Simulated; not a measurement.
# SiC (honeycomb monolayer): band gap by G0W0 on PBE, part 2 of 2

How far does one-shot GW move the PBE gap of SiC (honeycomb monolayer)?

PBE, then G0W0 on it, plane waves, PAW. Known limits of the many-body steps: finite bands, screening cutoff and k mesh; no spin-orbit coupling in G0W0; screening cutoff under 40 eV in some runs; crude mesh.

So far. Step 2 (The PBE band structure): Over mesh and path the gap is 2.544 eV, from k = (0.333, 0.333, 0.000) to k = (0.500, 0.000, 0.000). The least direct gap found is 2.559 eV, at k = (0.333, 0.333, 0.000). On the 9×9×1 mesh alone the same run gives 2.559 eV, so that mesh misses an edge of PBE: 2.559 − 2.544 = +0.015 eV. The program's warnings for this run: structure snapped to symmetry; xc potential rough in thin density.

In doubt: masses and optical values from hybrid runs of this build are listed as unsure (in some of the runs), which bears on the screening that GW takes from such a start.

### 3. One-shot GW (continued)

Level of this step: G0W0 on PBE, plane waves, PAW.

Labels follow the order of the start: v1 is the top filled band, c1 the lowest empty one; levels that stay degenerate share a row, the window can cut a multiplet, doubted levels are not marked in this list, bands outside the window were not corrected, and the list may be a part of the corrected levels. The levels before and after the correction (eV, zero at the valence-band top of each column):

|  | conduction bottom | valence top |
| --- | --- | --- |
| Kohn-Sham | 2.56 | 0.00 |
| G0W0 | 4.03 | 0.00 |

|  | level | occupation | energy (eV) |
| --- | --- | --- | --- |
| Kohn-Sham | (0.333 0.333 0) v2 | 2 | -5.652 |
| Kohn-Sham | (0.333 0.333 0) v1 | 2 | 0.000 |
| Kohn-Sham | (0.333 0.333 0) c1 | 0 | 2.559 |
| Kohn-Sham | (0.333 0.333 0) c2 | 0 | 6.914 |
| G0W0 | (0.333 0.333 0) v2 | 2 | -5.781 |
| G0W0 | (0.333 0.333 0) v1 | 2 | 0.000 |
| G0W0 | (0.333 0.333 0) c1 | 0 | 4.033 |
| G0W0 | (0.333 0.333 0) c2 | 0 | 8.322 |

The parts of the quasiparticle energy for the two states that bound the G0W0 gap, in eV on the run's own scale (QP = start + Σx + Σc − Vxc, with Σc at the quasiparticle energy):

| edge | k | band | start | Σx | Σc | Vxc | Z | QP |
| --- | --- | --- | --- | --- | --- | --- | --- | --- |
| valence top | (0.333, 0.333, 0.000) | 4 | −5.030 | −15.349 | 1.151 | −13.360 | 0.735 | −5.869 |
| conduction bottom | (0.333, 0.333, 0.000) | 5 | −2.472 | −6.630 | −3.474 | −10.740 | 0.754 | −1.836 |

### 4. The runs together

Each gap is the least one over the points named; times are wall times on shared hosts, not benchmarks. A G0W0 time includes the run's own self-consistent start. Rows marked * are further runs, not shown as steps, whose inputs differ from the G0W0 step on the same start in the columns given; solver thresholds can differ too. Symmetry makes (0.500, 0.000, 0.000) and (0.000, -0.500, 0.000) one point.

| level | mesh | files, cutoff | bands summed, screening | points | gap (eV) | valence top | conduction bottom | least direct gap (eV) | time |
| --- | --- | --- | --- | --- | --- | --- | --- | --- | --- |
| PBE | 9×9×1 | soft_2 PAW, 420 eV | - | mesh and path | 2.544 | (0.333, 0.333, 0.000) | (0.500, 0.000, 0.000) | 2.559 | 3.4 s |
| G0W0@PBE* | 9×9×1 | soft_2 PAW, 420 eV | 86, 33 eV | 9 of 12 irreducible mesh points | 3.818 | (0.333, 0.333, 0.000) | (0.333, 0.333, 0.000) | 3.818 | 13 s |
| G0W0@PBE* | 9×9×1 | soft_2 PAW, 420 eV | 238, 66 eV | 9 of 12 irreducible mesh points | 3.916 | (0.333, 0.333, 0.000) | (0.333, 0.333, 0.000) | 3.916 | 9.9 s |
| G0W0@PBE | 9×9×1 | soft_2 PAW, 420 eV | 508, 110 eV | 9 of 12 irreducible mesh points | 4.033 | (0.333, 0.333, 0.000) | (0.333, 0.333, 0.000) | 4.033 | 23 s |
| G0W0@PBE* | 9×9×1 | soft_2 PAW, 420 eV | 931, 165 eV | 9 of 12 irreducible mesh points | 4.106 | (0.333, 0.333, 0.000) | (0.333, 0.333, 0.000) | 4.106 | 47 s |
| G0W0@PBE* | 12×12×1 | soft_2 PAW, 420 eV | 238, 66 eV | 11 of 19 irreducible mesh points | 3.899 | (0.333, 0.333, 0.000) | (0.000, -0.500, 0.000) | 3.913 | 29 s |
| G0W0@PBE* | 3×3×1 | soft_2 PAW, 420 eV | 238, 66 eV | all 3 irreducible mesh points | 3.487 | (0.333, 0.333, 0.000) | (0.333, 0.333, 0.000) | 3.487 | 4.7 s |
| G0W0@PBE* | 6×6×1 | soft_2 PAW, 420 eV | 238, 66 eV | 5 of 7 irreducible mesh points | 3.888 | (0.333, 0.333, 0.000) | (0.000, -0.500, 0.000) | 3.908 | 6.2 s |

### 5. Results

| Item | Value |
| --- | --- |
| PBE gap over mesh and path | 2.544 eV, from k = (0.333, 0.333, 0.000) to k = (0.500, 0.000, 0.000) |
| G0W0@PBE gap over 9 of 12 irreducible mesh points | 4.033 eV, direct, at k = (0.333, 0.333, 0.000) |
| GW settings | 9×9×1 mesh, 504 empty bands, screening to 110 eV |
| known limits | finite bands, screening cutoff and k mesh; no spin-orbit coupling in G0W0; screening cutoff under 40 eV in some runs; crude mesh |

What this shows: Over 9 of 12 irreducible mesh points the G0W0 gap is 4.033 eV, direct, at k = (0.333, 0.333, 0.000). The PBE gap of this run on the mesh is 2.559 eV. The two states that bound the G0W0 gap lie that far apart at the start, so the correction of the gap is 4.033 − 2.559 = +1.474 eV. The valence state moves by −5.869 − (−5.030) = −0.839 eV and the conduction state by −1.836 − (−2.472) = +0.636 eV, on the run's own scale; with 86 bands the edge states move by −0.241 and +1.018 eV, so the split between the edges depends on the bands and cutoff. Over mesh and path, PBE puts the conduction bottom at k = (0.500, 0.000, 0.000), where no G0W0 correction was computed. The G0W0 gap over the whole zone is therefore not known from this run; at its settings it can only be equal to or under the 4.033 eV found, and no correction is carried over from another point. For the start itself the gap is 2.544 eV over mesh and path and 2.559 eV on the mesh of the G0W0 run. From 86 bands and 33 eV to 931 bands and 165 eV the gap moves by 4.106 − 3.818 = +0.288 eV (rung by rung 3.818, 3.916, 4.033, 4.106 eV); bands and screening cutoff rise together, so their parts are not told apart. A line in one over the bands through the two highest rungs gives 4.106 + (4.106 − 4.033) × 508 / (931 − 508) = 4.194 eV, and through the pair below 4.033 + (4.033 − 3.916) × 238 / (508 − 238) = 4.136 eV. The two differ by 0.058 eV, not under the 0.030 eV asked, so the law does not hold well over these rungs and the limit is not known. With the 12×12×1 mesh in place of the 9×9×1 mesh and all else as in the G0W0@PBE row with 238 bands, the gap differs by 3.899 − 3.916 = −0.017 eV, and that of the start by 2.544 − 2.559 = −0.015 eV; an edge lies at another k point, so this need not be the shift of one pair of states. With the 3×3×1 mesh in place of the 9×9×1 mesh and all else as in the G0W0@PBE row with 238 bands, the gap differs by 3.487 − 3.916 = −0.429 eV, and that of the start by 2.481 − 2.559 = −0.078 eV. With the 6×6×1 mesh in place of the 9×9×1 mesh and all else as in the G0W0@PBE row with 238 bands, the gap differs by 3.888 − 3.916 = −0.028 eV, and that of the start by 2.543 − 2.559 = −0.016 eV; an edge lies at another k point, so this need not be the shift of one pair of states. G0W0 on other starts in this series, not shown as steps and not all at these settings: 4.490 eV on HSE06 (9×9×1, soft_2 PAW, 238 bands, 66 eV). For the G0W0 step: the program's warnings for this run: structure snapped to symmetry. For the further run with 86 bands on the 9×9×1 mesh, the program warns: structure snapped to symmetry. For the further run with 238 bands on the 9×9×1 mesh, the program warns: structure snapped to symmetry. For the further run with 931 bands on the 9×9×1 mesh, the program warns: structure snapped to symmetry. For the further run with 238 bands on the 12×12×1 mesh, the program warns: structure snapped to symmetry. For the further run with 238 bands on the 3×3×1 mesh, the program warns: structure snapped to symmetry. For the further run with 238 bands on the 6×6×1 mesh, the program warns: structure snapped to symmetry. The G0W0 runs are scalar-relativistic. G0W0 is shown with one set of atomic data (soft_2 PAW), so the error from the files is not known here. A screening cutoff under 40 eV is crude: G0W0@PBE with 86 bands at 33 eV. The 3×3×1 mesh is crude for this cell: the images of its supercell lie only 9 Å apart.

Measured cost of this study's runs, whether or not they are used above (SiC, 2 atoms, cutoff 420 eV), all on 1 × NVIDIA H100 80GB HBM3 (shared by up to 3 runs) with 3 threads of AMD EPYC 7R13 (Zen 3), shared host:

| run | level | k-mesh | empty bands | screening cutoff | frequencies | wall time |
| --- | --- | --- | --- | --- | --- | --- |
| SCF and bands | PBE | 9×9×1 | – | – | – | 3.4 s |
| G0W0 | PBE | 9×9×1 | 504 | 110 eV | contour deformation | 23 s |
| G0W0 | PBE | 6×6×1 | 234 | 66 eV | contour deformation | 6.2 s |
| G0W0 | PBE | 3×3×1 | 234 | 66 eV | contour deformation | 4.7 s |
| G0W0 | PBE | 9×9×1 | 234 | 66 eV | contour deformation | 9.9 s |
| G0W0 | PBE | 9×9×1 | 82 | 33 eV | contour deformation | 13 s |
| G0W0 | HSE06 | 9×9×1 | 234 | 66 eV | contour deformation | 55 s |
| G0W0 | PBE | 12×12×1 | 234 | 66 eV | contour deformation | 29 s |
| G0W0 | PBE | 9×9×1 | 927 | 165 eV | contour deformation | 47 s |

[Runs of the session that timed out or met a known fault of the program may be left out.]

[Cells called generated may have been cut or substituted from an entry of the Crystallography Open Database or the Materials Project.]

[Hosts, paths, dates, database ids (printed as entryN), source tags and the programs' standing remarks are cut or masked in the printed files.]
